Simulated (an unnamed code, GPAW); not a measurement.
# ethene-1,2-dithiol between two Pt chains: relaxation, then transmission at several levels

Wanted: T(E) of ethene-1,2-dithiol between two Pt chains at a relaxed geometry in two programs, beside the unrelaxed structure.

Calculated with GPAW 26.7.0 and the unnamed code; unnamed-code plane waves; relaxation of the junction with the lead ends held, in the first sound run; inputs show where later runs differ.

**1. Set-up**

The cell holds 22 atoms: 16 Pt, 2 S, 2 H and 2 C. Its edges and angles: a = 9.427 Å, b = 9.000 Å, c = 42.874 Å, α = 90.0°, β = 90.0°, γ = 90.0°. Regions: left lead, 8 atoms (8 Pt); channel, 6 atoms (2 S, 2 H and 2 C); right lead, 8 atoms (8 Pt). Vacuum lies along a and b. The structure is stacked along c, and the current runs across the ab planes.

**2. Relaxing the atoms**

Transmission follows bond lengths closely, so the atoms between the held lead ends are relaxed first, from a slightly shaken start that lets symmetry break.

File input.yaml:

```yaml
crystal:
  lattice:
    - [9.4269949408, 0.0, 0.0]
    - [0.0, 9.0, 0.0]
    - [0.0, 0.0, 42.8741879711]
  atoms:
    - { symbol: Pt, position: [0.5, 0.5, 0.0279888683] }
    - { symbol: Pt, position: [0.5, 0.5, 0.0839666049] }
    - { symbol: Pt, position: [0.5, 0.5, 0.1399443414] }
    - { symbol: Pt, position: [0.5, 0.5, 0.195922078] }
    - { symbol: Pt, position: [0.5, 0.5, 0.2518998146] }
    - { symbol: Pt, position: [0.5, 0.5, 0.3078775511] }
    - { symbol: Pt, position: [0.4955522886, 0.495986635, 0.3629440618] }
    - { symbol: Pt, position: [0.498018397, 0.5048242671, 0.4187125502] }
    - { symbol: S, position: [0.3477587555, 0.5042086997, 0.4624693577] }
    - { symbol: H, position: [0.6370387668, 0.5015742304, 0.4819413234] }
    - { symbol: C, position: [0.4361457736, 0.502973241, 0.4996721931] }
    - { symbol: C, position: [0.5692810235, 0.4970863444, 0.500239698] }
    - { symbol: H, position: [0.3570592752, 0.4987891113, 0.5190435826] }
    - { symbol: S, position: [0.65106664, 0.5027208452, 0.5372098307] }
    - { symbol: Pt, position: [0.4979562912, 0.4974490375, 0.5815808952] }
    - { symbol: Pt, position: [0.5005385439, 0.4970069115, 0.6354771902] }
    - { symbol: Pt, position: [0.5, 0.5, 0.6921224489] }
    - { symbol: Pt, position: [0.5, 0.5, 0.7481001854] }
    - { symbol: Pt, position: [0.5, 0.5, 0.804077922] }
    - { symbol: Pt, position: [0.5, 0.5, 0.8600556586] }
    - { symbol: Pt, position: [0.5, 0.5, 0.9160333951] }
    - { symbol: Pt, position: [0.5, 0.5, 0.9720111317] }
kpoints:
  mp_grid: { grid: [1, 1, 2] }
hamiltonian:
  xc: pbe
scf:
  occupations: { method: fermi_dirac, width: 0.1 }
relax:
  f_tol: 0.03
  max_steps: 80
  constraints: [{ sites: [0, 1, 2, 3, 4, 5, 16, 17, 18, 19, 20, 21] }]
```

Launch:

```sh
$ dft run input.yaml --threads 4 --pin off --max-ram 8192MiB --backend cpu --events-out ev --progress --plain --runs-dir out
```

Numbers of over 12 decimals in the logs are rounded to 6 here.

Log:

```text
Engine: dft, x86_64-unknown-linux-gnu
Pseudopotentials: kind: paw
Pseudopotential: Pt, paw, valence charge 18, recommended cutoff 420 eV (normal), Pt.paw
Pseudopotential: S, paw, valence charge 6, recommended cutoff 420 eV (normal), S.paw
Pseudopotential: H, paw, valence charge 1, recommended cutoff 420 eV (normal), H.paw
Pseudopotential: C, paw, valence charge 4, recommended cutoff 420 eV (normal), C.paw
Functional definition: PBE
  parameter kappa = 0.804
  parameter beta = 0.066725
  exchange = pbe_x(kappa = kappa, mu = beta*pi^2/3)
  correlation = pbe_c(beta = beta)
Crystal: 22 atoms, lattice volume = 3637.573 Å³
Basis set: ecut = 420 eV, 71007 PW (Γ), exchange–correlation on 128×128×576 points (8 copies of the dense FFT grid, shifted against one another)
Bands: 186, of which v1, the nominal top of the filled ones, is band 155 counted from 1 (154 counted from 0)
Symmetry: 1 space group operations
Space group: P1 (ITA 1), of the structure as read, at distance tolerance 1.5e-4 Å
k-points: 2
Non-local potential: Pt, projectors of the file, l = 0: 3, l = 1: 2, l = 2: 2, l = 3: 1
Non-local potential: S, projectors of the file, l = 0: 2, l = 1: 2, l = 2: 2
Non-local potential: H, projectors of the file, l = 0: 2, l = 1: 1
Non-local potential: C, projectors of the file, l = 0: 2, l = 1: 2, l = 2: 1
PAW form: soft (Blöchl's): semilocal exchange-correlation on the pseudo side does not see the compensation charge
PAW one-centre angular grid: Pt, 590 points (default); XC on 64 Gauss nodes
PAW one-centre angular grid: S, 110 points (default); XC on 64 Gauss nodes
PAW one-centre angular grid: H, 110 points (default); XC on 64 Gauss nodes
PAW one-centre angular grid: C, 110 points (default); XC on 64 Gauss nodes
Initial density: superposition of atomic densities (neutral atoms: chi_scale 0, normalization atom), corrected by the library's trained network
Initial wavefunctions: pseudopotential atomic-orbital guess
Functional: x = pbe(κ = 0.804, μ = 0.219515), c = pbe(β = 0.066725)
SCF iter   1: F=—  HF=-202663.945666 eV  |F-HF|=—  |Δ(HF+E_count)|=         —  Δρ=9.25e-3  dr2=4.10e1  ethr=1.77e-3  ⟨swp⟩=7.5  Hψ=1422  notcnv=0  defer=11
preconditioner: auto → LDOS  [metal: Δε(μ)=0.101 eV  Ē_g=5.191 eV  σ=0.100 eV  W_gap=0.25  n_scr=368 (ndim 8)  ℏωp=8.3 eV  f_vac=0.773  D(μ)=31.27/eV (n_scr^D=120)  β→1.0]
SCF iter   2: F=—  HF=-202663.225601 eV  |F-HF|=—  |Δ(HF+E_count)|=   7.20e-1  Δρ=3.39e-3  dr2=7.12e-1  ethr=1.77e-3  ⟨swp⟩=3.0  Hψ=454  notcnv=0  defer=19
SCF iter   3: F=—  HF=-202663.319876 eV  |F-HF|=—  |Δ(HF+E_count)|=   9.43e-2  Δρ=1.46e-3  dr2=1.57e-1  ethr=2.30e-4  ⟨swp⟩=2.0  Hψ=611  notcnv=0  defer=19
SCF iter   4: F=—  HF=-202663.312457 eV  |F-HF|=—  |Δ(HF+E_count)|=   7.42e-3  Δρ=6.12e-4  dr2=2.69e-2  ethr=5.07e-5  ⟨swp⟩=2.0  Hψ=420  notcnv=0  defer=19
SCF iter   5: F=—  HF=-202663.312658 eV  |F-HF|=—  |Δ(HF+E_count)|=   2.01e-4  Δρ=3.12e-4  dr2=8.17e-3  ethr=8.69e-6  ⟨swp⟩=2.0  Hψ=374  notcnv=0  defer=19
SCF iter   6: F=—  HF=-202663.314283 eV  |F-HF|=—  |Δ(HF+E_count)|=   1.63e-3  Δρ=1.29e-4  dr2=1.24e-3  ethr=2.64e-6  ⟨swp⟩=2.5  Hψ=493  notcnv=0  defer=19
SCF iter   7: F=—  HF=-202663.314423 eV  |F-HF|=—  |Δ(HF+E_count)|=   1.40e-4  Δρ=5.32e-5  dr2=1.95e-4  ethr=4.00e-7  ⟨swp⟩=2.0  Hψ=527  notcnv=0  defer=19
SCF iter   8: F=—  HF=-202663.314569 eV  |F-HF|=—  |Δ(HF+E_count)|=   1.46e-4  Δρ=2.18e-5  dr2=3.86e-5  ethr=6.29e-8  ⟨swp⟩=2.0  Hψ=523  notcnv=0  defer=19
SCF iter   9: F=-202663.314598 eV  HF=-202663.314590 eV  |F-HF|=7.98e-6  |Δ(HF+E_count)|=   2.04e-5  Δρ=7.88e-6  dr2=4.43e-6  ethr=7.26e-9  ⟨swp⟩=4.0  Hψ=1095  notcnv=0
SCF 1 converged in 9 iterations: F = -202663.314598 eV  dr2 = 4.43e-6
  greatest PAW one-centre occupation: 1.000 electrons in one spin orbital (limit 2), on the Pt atom at site 15 (counted from 0), in its partial waves of l = 0
relax step   1: F+E_penalty+E_count = -202663.31459753 eV  Δ(F+E_penalty+E_count) = +0.000e0 eV  max|allowed force component| = 7.656e0 eV/Å  Δτ_max = 0.0000 Å  (9 SCF iters, dr2 threshold 2.25e-5 eV, accepted)
Initial density: handed on by an earlier stage of this run
Initial wavefunctions: those handed on with the density
iter 1 solved again at ethr=5.01e-4 eV; its pass at ethr=3.10e-3 eV (dr2=1.55e0 eV) is discarded
SCF iter   1: F=—  HF=-202664.701513 eV  |F-HF|=—  |Δ(HF+E_count)|=         —  Δρ=6.59e-3  dr2=1.55e0  ethr=5.01e-4  ⟨swp⟩=1.0  Hψ=1458  notcnv=0  defer=19
preconditioner: auto → LDOS  [metal: Δε(μ)=0.087 eV  Ē_g=5.135 eV  σ=0.100 eV  W_gap=0.21  n_scr=368 (ndim 8)  ℏωp=8.3 eV  f_vac=0.778  D(μ)=28.57/eV (n_scr^D=104)  β→1.0]
SCF iter   2: F=—  HF=-202664.553513 eV  |F-HF|=—  |Δ(HF+E_count)|=   1.48e-1  Δρ=2.97e-3  dr2=4.21e-1  ethr=5.01e-4  ⟨swp⟩=3.0  Hψ=848  notcnv=0  defer=19
SCF iter   3: F=—  HF=-202664.460276 eV  |F-HF|=—  |Δ(HF+E_count)|=   9.32e-2  Δρ=1.05e-3  dr2=7.44e-2  ethr=1.36e-4  ⟨swp⟩=2.5  Hψ=727  notcnv=0  defer=19
SCF iter   4: F=—  HF=-202664.447257 eV  |F-HF|=—  |Δ(HF+E_count)|=   1.30e-2  Δρ=2.83e-4  dr2=6.03e-3  ethr=2.40e-5  ⟨swp⟩=2.0  Hψ=610  notcnv=0  defer=19
SCF iter   5: F=—  HF=-202664.446990 eV  |F-HF|=—  |Δ(HF+E_count)|=   2.67e-4  Δρ=1.28e-4  dr2=1.69e-3  ethr=1.95e-6  ⟨swp⟩=2.0  Hψ=523  notcnv=0  defer=19
SCF iter   6: F=—  HF=-202664.447211 eV  |F-HF|=—  |Δ(HF+E_count)|=   2.21e-4  Δρ=6.55e-5  dr2=3.54e-4  ethr=5.44e-7  ⟨swp⟩=1.5  Hψ=354  notcnv=0  defer=19
SCF iter   7: F=-202664.447247 eV  HF=-202664.447268 eV  |F-HF|=2.14e-5  |Δ(HF+E_count)|=   5.73e-5  Δρ=2.56e-5  dr2=5.47e-5  ethr=3.23e-8  ⟨swp⟩=3.0  Hψ=1230  notcnv=0
SCF 2 converged in 7 iterations: F = -202664.447247 eV  dr2 = 5.47e-5
relax step   2: F+E_penalty+E_count = -202664.44724705 eV  Δ(F+E_penalty+E_count) = -1.133e0 eV  max|allowed force component| = 2.701e0 eV/Å  Δτ_max = 0.1942 Å  (7 SCF iters, dr2 threshold 1.00e-4 eV, accepted)
iter 1 solved again at ethr=2.72e-4 eV; its pass at ethr=3.10e-3 eV (dr2=8.42e-1 eV) is discarded
SCF iter   1: F=—  HF=-202664.998596 eV  |F-HF|=—  |Δ(HF+E_count)|=         —  Δρ=5.05e-3  dr2=8.42e-1  ethr=2.72e-4  ⟨swp⟩=1.0  Hψ=1472  notcnv=0  defer=23
preconditioner: auto → LDOS  [metal: Δε(μ)=0.145 eV  Ē_g=5.091 eV  σ=0.100 eV  W_gap=0.32  n_scr=368 (ndim 8)  ℏωp=8.3 eV  f_vac=0.777  D(μ)=28.27/eV (n_scr^D=104)  β→1.0]
SCF iter   2: F=—  HF=-202664.918929 eV  |F-HF|=—  |Δ(HF+E_count)|=   7.97e-2  Δρ=2.36e-3  dr2=2.74e-1  ethr=2.72e-4  ⟨swp⟩=2.5  Hψ=648  notcnv=0  defer=23
SCF iter   3: F=—  HF=-202664.846922 eV  |F-HF|=—  |Δ(HF+E_count)|=   7.20e-2  Δρ=6.14e-4  dr2=2.71e-2  ethr=8.84e-5  ⟨swp⟩=2.0  Hψ=640  notcnv=0  defer=23
SCF iter   4: F=—  HF=-202664.845491 eV  |F-HF|=—  |Δ(HF+E_count)|=   1.43e-3  Δρ=2.36e-4  dr2=5.51e-3  ethr=8.75e-6  ⟨swp⟩=2.0  Hψ=565  notcnv=0  defer=23
SCF iter   5: F=—  HF=-202664.845294 eV  |F-HF|=—  |Δ(HF+E_count)|=   1.97e-4  Δρ=1.03e-4  dr2=1.13e-3  ethr=1.78e-6  ⟨swp⟩=2.0  Hψ=430  notcnv=0  defer=23
SCF iter   6: F=—  HF=-202664.845505 eV  |F-HF|=—  |Δ(HF+E_count)|=   2.11e-4  Δρ=4.31e-5  dr2=1.22e-4  ethr=3.65e-7  ⟨swp⟩=2.0  Hψ=439  notcnv=0  defer=23
SCF iter   7: F=-202664.845513 eV  HF=-202664.845514 eV  |F-HF|=9.52e-7  |Δ(HF+E_count)|=   9.07e-6  Δρ=1.65e-5  dr2=2.08e-5  ethr=3.23e-8  ⟨swp⟩=3.0  Hψ=1216  notcnv=0
SCF 3 converged in 7 iterations: F = -202664.845513 eV  dr2 = 2.08e-5
  greatest PAW one-centre occupation: 1.000 electrons in one spin orbital (limit 2), on the Pt atom at site 6 (counted from 0), in its partial waves of l = 0
relax step   3: F+E_penalty+E_count = -202664.84551267 eV  Δ(F+E_penalty+E_count) = -3.983e-1 eV  max|allowed force component| = 1.305e0 eV/Å  Δτ_max = 0.1953 Å  (7 SCF iters, dr2 threshold 1.00e-4 eV, accepted)
[...]
relax step   4: F+E_penalty+E_count = -202665.06669464 eV  Δ(F+E_penalty+E_count) = -2.212e-1 eV  max|allowed force component| = 6.633e-1 eV/Å  Δτ_max = 0.1979 Å  (6 SCF iters, dr2 threshold 1.00e-4 eV, accepted)
[...]
relax step   5: F+E_penalty+E_count = -202665.22967139 eV  Δ(F+E_penalty+E_count) = -1.630e-1 eV  max|allowed force component| = 4.979e-1 eV/Å  Δτ_max = 0.2000 Å  (7 SCF iters, dr2 threshold 1.00e-4 eV, accepted)
[...]
relax step   6: F+E_penalty+E_count = -202665.28614400 eV  Δ(F+E_penalty+E_count) = -5.647e-2 eV  max|allowed force component| = 2.600e-1 eV/Å  Δτ_max = 0.1933 Å  (8 SCF iters, dr2 threshold 6.40e-5 eV, accepted)
[...]
relax step   7: F+E_penalty+E_count = -202665.30455504 eV  Δ(F+E_penalty+E_count) = -1.841e-2 eV  max|allowed force component| = 7.596e-2 eV/Å  Δτ_max = 0.1168 Å  (8 SCF iters, dr2 threshold 1.84e-5 eV, accepted)
SCF iter   1: F=—  HF=-202665.305295 eV  |F-HF|=—  |Δ(HF+E_count)|=         —  Δρ=5.58e-4  dr2=6.95e-3  ethr=2.56e-5  ⟨swp⟩=3.0  Hψ=680  notcnv=0  defer=20
preconditioner: auto → LDOS  [metal: Δε(μ)=0.111 eV  Ē_g=5.215 eV  σ=0.100 eV  W_gap=0.26  n_scr=368 (ndim 8)  ℏωp=8.3 eV  f_vac=0.777  D(μ)=30.43/eV (n_scr^D=116)  β→1.0]
SCF iter   2: F=—  HF=-202665.304621 eV  |F-HF|=—  |Δ(HF+E_count)|=   6.74e-4  Δρ=2.57e-4  dr2=3.93e-3  ethr=2.24e-6  ⟨swp⟩=2.0  Hψ=699  notcnv=0  defer=20
SCF iter   3: F=—  HF=-202665.303784 eV  |F-HF|=—  |Δ(HF+E_count)|=   8.37e-4  Δρ=7.25e-5  dr2=3.12e-4  ethr=1.27e-6  ⟨swp⟩=2.0  Hψ=609  notcnv=0  defer=20
SCF iter   4: F=—  HF=-202665.303762 eV  |F-HF|=—  |Δ(HF+E_count)|=   2.25e-5  Δρ=3.08e-5  dr2=7.89e-5  ethr=1.01e-7  ⟨swp⟩=2.0  Hψ=601  notcnv=0  defer=20
SCF iter   5: F=—  HF=-202665.305605 eV  |F-HF|=—  |Δ(HF+E_count)|=   1.84e-3  Δρ=1.54e-5  dr2=2.07e-5  ethr=2.54e-8  ⟨swp⟩=2.0  Hψ=517  notcnv=0  defer=20
SCF iter   6: F=—  HF=-202665.305609 eV  |F-HF|=—  |Δ(HF+E_count)|=   3.59e-6  Δρ=6.33e-6  dr2=3.21e-6  ethr=6.69e-9  ⟨swp⟩=2.0  Hψ=469  notcnv=0  defer=20
SCF iter   7: F=—  HF=-202665.305609 eV  |F-HF|=—  |Δ(HF+E_count)|=   1.35e-7  Δρ=2.61e-6  dr2=5.52e-7  ethr=1.04e-9  ⟨swp⟩=2.0  Hψ=521  notcnv=0  defer=20
SCF iter   8: F=—  HF=-202665.305609 eV  |F-HF|=—  |Δ(HF+E_count)|=   1.42e-7  Δρ=1.26e-6  dr2=1.48e-7  ethr=1.78e-10  ⟨swp⟩=2.0  Hψ=520  notcnv=0  defer=20
SCF iter   9: F=-202665.305609 eV  HF=-202665.305609 eV  |F-HF|=1.66e-8  |Δ(HF+E_count)|=   2.27e-8  Δρ=5.44e-7  dr2=2.26e-8  ethr=3.23e-11  ⟨swp⟩=4.0  Hψ=1120  notcnv=0
SCF 8 converged in 9 iterations: F = -202665.305609 eV  dr2 = 2.26e-8
relax step   8: F+E_penalty+E_count = -202665.30560907 eV  Δ(F+E_penalty+E_count) = -1.054e-3 eV  max|allowed force component| = 1.574e-2 eV/Å  Δτ_max = 0.0215 Å  (9 SCF iters, accepted)
SCF converged after 9 iterations
Free energy (F): -202665.305609 eV
Harris-Foulkes:  -202665.305609 eV  (|F-HF|=1.66e-8)
Internal energy: -202664.283846 eV  (E = F + TS)
E sigma→0 (E₀):  -202664.794728 eV
Entropy (-TS):   -1.021763 eV (-46.444 meV/atom)
Fermi energy:    -3.839515 eV
--- Per-component energies (eV) ---
  E_band       = -9704.892551
  E_kinetic    = 10590.926074
  E_local      = -101380.125164  (includes V_loc(G=0)·N_el)
  E_nonlocal   = 3344.483588
  E_hartree    = 43754.745614
  E_xc         = -4444.896462
  E_vxc        = -5087.006885  (∫ρ·V_xc dr)
  E_paw        = -152683.539958  (= ΣΔE_a)
  E_vpaw       = -4682.662457  (= ΣTr[D̂ρ^β])
  E_aug_tail   = 0.000410  (compensation charges beyond the density's cutoff)
  E_ewald      = -1845.877949
  E_smearing   = -1.021763  (= −TS)
  E_closure    = -0.000000  (closes the sum)
  Σ components = -202665.305609   (vs F -202665.305609, Δ=0.00e0)
--- Forces (eV/Å), atoms counted from 1 ---
  atom   1  Pt     0.05078101     0.00118952    -0.00171959
  atom   2  Pt     0.07878855     0.00082917    -0.05671872
  atom   3  Pt    -0.02876606    -0.00102868    -0.00259930
  atom   4  Pt    -0.09442250    -0.00249905     0.08858575
  atom   5  Pt    -0.14085966    -0.00269943     0.09427929
  atom   6  Pt     0.24382826     0.00550182    -0.07447935
  atom   7  Pt    -0.00039012     0.00150581     0.00101822
  atom   8  Pt     0.00539587    -0.00130472    -0.01243858
  atom   9  S     -0.01574017    -0.00126738     0.00126522
  atom  10  H     -0.00084631    -0.00099864    -0.00371262
  atom  11  C     -0.00326149     0.00100656    -0.00498964
  atom  12  C      0.00184693    -0.00020305     0.00442764
  atom  13  H      0.00002710    -0.00051411     0.00357472
  atom  14  S      0.01492866     0.00037222    -0.00074806
  atom  15  Pt    -0.00536013    -0.00012380     0.01209282
  atom  16  Pt     0.00068049     0.00112757    -0.00037447
  atom  17  Pt    -0.24204845     0.00139518     0.07288149
  atom  18  Pt     0.14207169    -0.00086273    -0.09248628
  atom  19  Pt     0.09440942    -0.00102654    -0.08858893
  atom  20  Pt     0.02871854    -0.00053853     0.00235570
  atom  21  Pt    -0.07891292    -0.00033266     0.05670219
  atom  22  Pt    -0.05085435     0.00046980     0.00166962
  max |Σ_I F_I| component: 1.44e-5 eV/Å
--- Relaxed structure (8 steps of the walk, 8 accepted, 0 SCFs on fresh bases) ---
  F+E_penalty+E_count = -202665.30560907 eV   max|allowed force component| = 1.574e-2 eV/Å
  atoms:
    - { symbol: Pt, position: [0.5, 0.5, 0.0279888683] }
    - { symbol: Pt, position: [0.5, 0.5, 0.0839666049] }
    - { symbol: Pt, position: [0.5, 0.5, 0.1399443414] }
    - { symbol: Pt, position: [0.5, 0.5, 0.195922] }
    - { symbol: Pt, position: [0.5, 0.5, 0.251900] }
    - { symbol: Pt, position: [0.5, 0.5, 0.307878] }
    - { symbol: Pt, position: [0.397109, 0.497428, 0.359066] }
    - { symbol: Pt, position: [0.483434, 0.500226, 0.413018] }
    - { symbol: S, position: [0.367068, 0.499138, 0.456931] }
    - { symbol: H, position: [0.658482, 0.500952, 0.489330] }
    - { symbol: C, position: [0.432334, 0.499275, 0.494115] }
    - { symbol: C, position: [0.570145, 0.500198, 0.505959] }
    - { symbol: H, position: [0.344055, 0.498488, 0.510760] }
    - { symbol: S, position: [0.635185, 0.500361, 0.543162] }
    - { symbol: Pt, position: [0.518297, 0.499625, 0.587009] }
    - { symbol: Pt, position: [0.603830, 0.498933, 0.641022] }
    - { symbol: Pt, position: [0.5, 0.5, 0.692122] }
    - { symbol: Pt, position: [0.5, 0.5, 0.7481001854] }
    - { symbol: Pt, position: [0.5, 0.5, 0.804078] }
    - { symbol: Pt, position: [0.5, 0.5, 0.860056] }
    - { symbol: Pt, position: [0.5, 0.5, 0.916033] }
    - { symbol: Pt, position: [0.5, 0.5, 0.9720111317] }
```

Wall time 1.7 min (4 threads of Intel Xeon Platinum 8375C at 2.90GHz (Ice Lake), shared host); peak memory 5.8 GiB; 6.7 min of CPU time.

Step by step:

```csv
step,energy less that of the first step (eV),largest force component (eV/Å)
1,0.0000,7.6563
2,-1.1326,2.7011
3,-1.5309,1.3054
4,-1.7521,0.6633
5,-1.9151,0.4979
6,-1.9715,0.2600
7,-1.9900,0.0760
8,-1.9910,0.0157
```

The atoms that moved most (Å):

```csv
atom,dx,dy,dz,length
Pt16,0.974,0.017,0.238,1.002
Pt7,-0.928,0.013,-0.166,0.943
H10,0.202,-0.006,0.317,0.376
H13,-0.123,-0.003,-0.355,0.376
S9,0.182,-0.046,-0.237,0.303
Pt15,0.192,0.020,0.233,0.302
S14,-0.150,-0.021,0.255,0.297
Pt8,-0.137,-0.041,-0.244,0.283
```

Final coordinates:

```cif
data_structure
_symmetry_space_group_name_H-M 'P 1'
_symmetry_Int_Tables_number 1
_cell_length_a 9.4270
_cell_length_b 9.0000
_cell_length_c 42.8742
_cell_angle_alpha 90.000
_cell_angle_beta 90.000
_cell_angle_gamma 90.000
_cell_volume 3637.57
loop_
_atom_site_label
_atom_site_type_symbol
_atom_site_fract_x
_atom_site_fract_y
_atom_site_fract_z
_atom_site_occupancy
Pt1 Pt 0.50000 0.50000 0.02799 1
Pt2 Pt 0.50000 0.50000 0.08397 1
Pt3 Pt 0.50000 0.50000 0.13994 1
Pt4 Pt 0.50000 0.50000 0.19592 1
Pt5 Pt 0.50000 0.50000 0.25190 1
Pt6 Pt 0.50000 0.50000 0.30788 1
Pt7 Pt 0.39711 0.49743 0.35907 1
Pt8 Pt 0.48343 0.50023 0.41302 1
S9 S 0.36707 0.49914 0.45693 1
H10 H 0.65848 0.50095 0.48933 1
C11 C 0.43233 0.49928 0.49411 1
C12 C 0.57014 0.50020 0.50596 1
H13 H 0.34406 0.49849 0.51076 1
S14 S 0.63518 0.50036 0.54316 1
Pt15 Pt 0.51830 0.49962 0.58701 1
Pt16 Pt 0.60383 0.49893 0.64102 1
Pt17 Pt 0.50000 0.50000 0.69212 1
Pt18 Pt 0.50000 0.50000 0.74810 1
Pt19 Pt 0.50000 0.50000 0.80408 1
Pt20 Pt 0.50000 0.50000 0.86006 1
Pt21 Pt 0.50000 0.50000 0.91603 1
Pt22 Pt 0.50000 0.50000 0.97201 1
```

This step gave:

- free energy: -202665.3056 eV
- smearing term TS: 1.022 eV
- symmetry operations: 1

The relaxation lowered the energy of the cell by 1.99 eV.

(Part 1 of 4 ends here.)

[Logs are printed without paths, hosts, clocks, repeated set-up lines and the standing remarks that a program may print on its own settings, such as how far it seeks lower states.]

[Hosts, paths, dates, database ids (printed as entryN), source tags and the programs' standing remarks are cut or masked in the printed files.]
